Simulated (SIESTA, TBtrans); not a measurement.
# Transport through 13 atomic layers of GaAs(001), As-terminated, between Au(100) leads (relaxed at zero bias, lead layers held), part 3 of 3

Which level of theory is enough for the transmission of 13 atomic layers of GaAs(001), As-terminated, between Au(100) leads (relaxed at zero bias, lead layers held)? The current runs along the third cell vector; the first and last atoms are layers of the leads.

SIESTA 5.4.2 and TBtrans 5.4.2; PBE, numerical atomic orbitals (DZP), PseudoDojo norm-conserving files converted to PSML; other levels are named step by step (the session's first sound run).

So far, conductance (G₀): step 5 (T(E) at 0 V, case PBE, DZP, periodic) 0.0417. Also open channels of the lead: step 5 1.92.

## Step 6: The junction at zero bias, case basis SZP

This step: PBE, numerical atomic orbitals (SZP), PseudoDojo norm-conserving files converted to PSML; periodic run of the junction (SIESTA 5.4.2).

Changed here: basis SZP. A smaller basis is cheaper as a rule and a larger one more complete; the conductance shows what that is worth. The electrode was run again at this level first.

Contents of DEV.fdf:

```
SystemLabel DEV
NumberOfAtoms 39
NumberOfSpecies 3
%block ChemicalSpeciesLabel
  1 79 Au
  2 33 As
  3 31 Ga
%endblock ChemicalSpeciesLabel
LatticeConstant 1.0 Ang
%block LatticeVectors
  4.170000 0.000000 0.000000
  0.000000 4.170000 0.000000
  0.000000 0.000000 45.078411
%endblock LatticeVectors
AtomicCoordinatesFormat Ang
%block AtomicCoordinatesAndAtomicSpecies
  0.000000 0.000000 1.042500 1
  2.085000 2.085000 1.042500 1
  2.085000 0.000000 3.127500 1
  0.000000 2.085000 3.127500 1
  0.000000 0.000000 5.212500 1
  2.085000 2.085000 5.212500 1
  2.085000 0.000000 7.297500 1
  0.000000 2.085000 7.297500 1
  -0.000000 0.000000 9.323392 1
  2.085000 2.085000 9.307580 1
  2.085000 0.000000 11.226063 1
  0.000000 2.085000 11.547088 1
  -0.000000 0.000000 13.153594 2
  2.085000 -0.000000 14.565656 3
  2.085000 2.085000 15.924268 2
  -0.000000 2.085000 17.316528 3
  0.000000 0.000000 18.702957 2
  2.085000 -0.000000 20.101314 3
  2.085000 2.085000 21.503432 2
  0.000000 2.085000 22.901961 3
  -0.000000 0.000000 24.301780 2
  2.085000 -0.000000 25.683704 3
  2.085000 2.085000 27.069003 2
  0.000000 2.085000 28.431260 3
  0.000000 -0.000000 29.843654 2
  2.085000 -0.000000 31.447767 1
  -0.000000 2.085000 31.766646 1
  0.000000 0.000000 33.684555 1
  2.085000 2.085000 33.703547 1
  2.085000 0.000000 35.734605 1
  0.000000 2.085000 35.741418 1
  0.000000 0.000000 37.780911 1
  2.085000 2.085000 37.780911 1
  2.085000 0.000000 39.865911 1
  0.000000 2.085000 39.865911 1
  0.000000 0.000000 41.950911 1
  2.085000 2.085000 41.950911 1
  2.085000 0.000000 44.035911 1
  0.000000 2.085000 44.035911 1
%endblock AtomicCoordinatesAndAtomicSpecies
XC.Functional GGA
XC.Authors PBE
PAO.BasisSize SZP
PAO.EnergyShift 0.01 Ry
PAO.SplitNorm 0.15
Mesh.Cutoff 300 Ry
ElectronicTemperature 300 K
Spin non-polarized
MaxSCFIterations 200
SCF.MustConverge true
SCF.DM.Tolerance 0.0001
SCF.H.Tolerance 0.001 eV
SCF.Mixer.Method Pulay
SCF.Mixer.Weight 0.05
SCF.Mixer.History 10
WriteMullikenPop 1
%block kgrid.MonkhorstPack
  6 0 0 0.0
  0 6 0 0.0
  0 0 2 0.0
%endblock kgrid.MonkhorstPack
%block TS.Elecs
  Left
  Right
%endblock TS.Elecs
%block TS.Elec.Left
  HS ELEC.TSHS
  DM-init bulk
  chemical-potential Left
  semi-inf-direction -A3
  electrode-position 1
  bulk true
  Eta 0.0001 eV
  Out-of-core true
  tbt.Out-of-core false
%endblock TS.Elec.Left
%block TS.Elec.Right
  HS ELEC.TSHS
  DM-init bulk
  chemical-potential Right
  semi-inf-direction +A3
  electrode-position end -1
  bulk true
  Eta 0.0001 eV
  Out-of-core true
  tbt.Out-of-core false
%endblock TS.Elec.Right
%block TS.ChemPots
  Left
  Right
%endblock TS.ChemPots
%block TS.ChemPot.Left
  mu V/2
  contour.eq
    begin
      C-Left
      T-Left
    end
%endblock TS.ChemPot.Left
%block TS.Contour.C-Left
  part circle
  from -130.0 eV + V/2 to -10 kT + V/2
  points 40
  method g-legendre
%endblock TS.Contour.C-Left
%block TS.Contour.T-Left
  part tail
  from prev to inf
  points 10
  method g-fermi
%endblock TS.Contour.T-Left
%block TS.ChemPot.Right
  mu -V/2
  contour.eq
    begin
      C-Right
      T-Right
    end
%endblock TS.ChemPot.Right
%block TS.Contour.C-Right
  part circle
  from -130.0 eV - V/2 to -10 kT - V/2
  points 40
  method g-legendre
%endblock TS.Contour.C-Right
%block TS.Contour.T-Right
  part tail
  from prev to inf
  points 10
  method g-fermi
%endblock TS.Contour.T-Right
TS.Elecs.Neglect.Principal true
TS.Contours.Eq.Pole 2.5 eV
%block TS.Contours.nEq
  neq
%endblock TS.Contours.nEq
%block TS.Contour.nEq.neq
  part line
  from -|V|/2 - 5 kT to |V|/2 + 5 kT
  delta 0.02 eV
  method mid-rule
%endblock TS.Contour.nEq.neq
Diag.ParallelOverK true
SaveElectrostaticPotential true
DM.UseSaveDM true
SolutionMethod diagon
TS.HS.Save true
```

The run is started by

```console
> OMP_NUM_THREADS=1 mpirun -n 4 siesta DEV.fdf > szp.scf0.out
```

Output:

```text
[...]
initatomlists: Number of atoms, orbitals, and projectors:     39   520   884
siesta: k-grid: Number of k-points = 46
Attempting to read DM from file... Failed...
InitMesh: MESH = 48 x 48 x 480 = 1105920
[...]
iscf     Eharris(eV)        E_KS(eV)     FreeEng(eV)     dDmax    Ef(eV) dHmax(eV)
[...]
scf:   26  -137480.991049  -137480.991049  -137481.010470  0.000052 -2.382179  0.001364
   scf:   27  -137480.991051  -137480.991050  -137481.010471  0.000051 -2.382212  0.001039
   scf:   28  -137480.991051  -137480.991050  -137481.010471  0.000031 -2.382222  0.001059
   scf:   29  -137480.991051  -137480.991051  -137481.010471  0.000014 -2.382220  0.000675
[...]
SCF Convergence by DM+H criterion
max |DM_out - DM_in|         :     0.0000140201
max |H_out - H_in|      (eV) :     0.0006749881
SCF cycle converged after 29 iterations
siesta:         Total = -137480.991051
siesta:         Fermi =      -2.382220
Job completed
```

The job ended after 4.1 min (4 MPI ranks of Arm Neoverse V1, shared host; peak memory 1.4 GiB).

Numbers from this step:

| Property | Result |
| --- | --- |
| free energy | -137481.0105 eV |
| Fermi energy | -2.382 eV |
| orbitals | 520 |
| lead step | -0.02814 eV |

Counted from each run's Fermi level, the end layer's on-site energies lie 0.028 eV from those of the bulk electrode, a small step on average. The largest force on an atom between the electrode layers is 0.76 eV/Å.

## Step 7: Transmission at zero bias, case basis SZP

This step: PBE, numerical atomic orbitals (SZP), PseudoDojo norm-conserving files converted to PSML; Hamiltonian of the periodic cell between leads' self-energies (TBtrans 5.4.2).

Contents of TBT.fdf:

```
TS.Voltage 0 eV
TBT.HS DEV.TSHS
%block TBT.k
  12 0 0 0.0
  0 12 0 0.0
  0 0 1 0.0
%endblock TBT.k
%block TBT.Contour.line
  from -1.02 eV to 1.02 eV
  delta 0.04 eV
  method mid-rule
%endblock TBT.Contour.line
TBT.T.Bulk true
TBT.DOS.Gf true
TBT.T.Eig 0
TBT.Elecs.Eta 0.0001 eV
%include DEV.fdf
```

The run is started by

```console
> OMP_NUM_THREADS=1 mpirun -n 4 tbtrans TBT.fdf > szp.tbt0.out
```

Output:

```text
[set-up: chosen lines alone; mixer, timer, moment and ruler lines and repeats of a warning are left out throughout]
                           *  WELCOME TO TBtrans  *
reinit: Reading from file TBT.fdf
reinit: System Label: DEV
tbt: Number of transport k-points = 74
tbt: Electronic temperature (reference)             =  300.0000 K
tbt: No applied bias
tbt:           >> Electrodes <<
tbt: >> Left
tbt:   Chemical shift                               =    0.000000 eV
tbt:   Electronic temperature                       =  300.000000 K
[...]
tbt:   Electronic temperature                       =  300.000000 K
tbt:   Electrode self-energy imaginary Eta          =  0.1000E-03 eV
ts:              >> TBtrans contour <<
 Left principal cell is perfect!
 Right principal cell is perfect!
Region (23): [A]-device
  [ 9 -- 31 ]
  [ 1 -- 8 ]
  [ 9 -- 14 ]
  [ 32 -- 39 ]
  [ 25 -- 31 ]
Region (5): [TRI] device region
tbt: [memory] sum of electrode and sparse: 8.462 MB
tbt: Estimated file size of DEV.TBT.nc: 7.538 MB
[...]
Currents (ensure entire Fermi function window):
Left -> Right, V [V] / I [A]:  0.00000     V /  0.00000     A
Left -> Right, V [V] / P [W]:  0.00000     V /  0.00000     W
```

The job ended after 2.2 min (4 MPI ranks; peak memory 0.2 GiB).

This step gave:

| Item | Value |
| --- | --- |
| transmission at the Fermi level | 0.02899 |
| open channels of the lead | 1.868 |
| conductance | 0.03635 G₀ |
| conductance per area | 1.62e13 S/m² |

One spin. Transmission against energy, zero at the Fermi level:

```tsv
energy (eV)	transmission
-1.000	0.0952
-0.960	0.127
-0.920	0.126
-0.880	0.0881
-0.800	0.0554
-0.720	0.0405
-0.640	0.0271
-0.600	0.0293
-0.520	0.0284
-0.440	0.0269
-0.360	0.0277
-0.320	0.0277
-0.240	0.0450
-0.200	0.0670
-0.160	0.0431
-0.120	0.0423
-0.040	0.0297
0.000	0.0290
0.040	0.0522
0.120	0.0352
0.160	0.0379
0.240	0.0479
0.320	0.0607
0.360	0.0638
0.440	0.0745
0.520	0.0699
0.600	0.0752
0.640	0.0806
0.720	0.0978
0.800	0.118
0.880	0.142
0.920	0.155
1.000	0.191
```

The conductance is 0.0363 G0, 13 % under that of the case PBE, DZP, periodic. That is a thermal mean; T at the Fermi level itself gives 0.0290 G0, and T(E) is not smooth near it. Per area that is a resistance of 0.0617 Ω µm².

## Step 8: Levels compared

This step: transmission of one junction over levels of basis, functional and code, with cost (SIESTA post-processed).

The levels are set side by side. They share one geometry, unless a row names other leads, so they differ by the settings that each row names.

Times from shared hosts. Ladder, by row:

```tsv
level	program	T at E_F, sum over listed spins	conductance (G0)	r.m.s. of T(E) from the first row	core-minutes, all zero-bias steps
PBE, DZP, periodic	TBtrans	0.03562	0.04169	0	64.58
basis SZP	TBtrans	0.02899	0.03635	0.01171	25.74
```

1e-10 stands for smaller values and for energies where a level's lead has no channel. The transmission by energy, zero at the Fermi level:

```tsv
energy (eV)	PBE, DZP, periodic	basis SZP
-1.000	0.119	0.0952
-0.920	0.128	0.126
-0.800	0.0568	0.0554
-0.720	0.0484	0.0405
-0.600	0.0278	0.0293
-0.520	0.0294	0.0284
-0.440	0.0273	0.0269
-0.320	0.0311	0.0277
-0.240	0.0460	0.0450
-0.160	0.0555	0.0431
-0.080	0.0593	0.0516
-0.040	0.0392	0.0297
0.000	0.0356	0.0290
0.040	0.0458	0.0522
0.160	0.0522	0.0379
0.240	0.0662	0.0479
0.320	0.0773	0.0607
0.400	0.0998	0.0719
0.440	0.0762	0.0745
0.520	0.0769	0.0699
0.600	0.0852	0.0752
0.720	0.113	0.0978
0.800	0.132	0.118
0.920	0.165	0.155
1.000	0.197	0.191
```

## Step 9: Outcome

```
conductance, PBE, DZP, periodic                                                      : 0.0417 G₀
conductance, basis SZP                                                               : 0.0363 G₀
largest force component left on a free atom in the relaxation shown, at its settings : 0.0818 eV/Å
```

In words: The conductance is 0.0417 G0 by PBE, DZP, periodic and spans 0.0363 (basis SZP) to 0.0417 G0 (PBE, DZP, periodic) over the 2 levels of the ladder counted here; side tests aren't counted. So the choice hardly matters here. In the case PBE, DZP, periodic the junction passes 2.2 % of what the lead's channels allow. Among rungs that give a conductance the cost spans 26 to 65 core-minutes on shared hosts, where costs within about 30 % count as alike and the number of cycles enters too; no other level comes within 10 % of the conductance by PBE, DZP, periodic. In the case basis SZP T(E) doesn't run one way near the Fermi level; it lies from 0.029 to 0.052 within 0.08 eV. The transverse mesh and the energy step were not refined, so the conductance is not shown to be converged. The barrier is strained to the lead's lattice, with one termination and registry; semilocal functionals give it too small a gap. Spin-orbit coupling is left out. Of the session's 8 records, 1 is not shown: repeated electrode runs and relaxations, cycles of the same form as earlier ones, some side tests of settings, or summaries that rest on unsound runs.

[Logs are printed without paths, hosts, clocks, repeated set-up lines and the standing remarks that a program may print on its own settings, such as how far it seeks lower states.]

[Hosts, paths, dates, database ids (printed as entryN), source tags and the programs' standing remarks are cut or masked in the printed files.]

[The hand estimate by Mott's formula is printed only where it lies within 25 % of the full integral.]
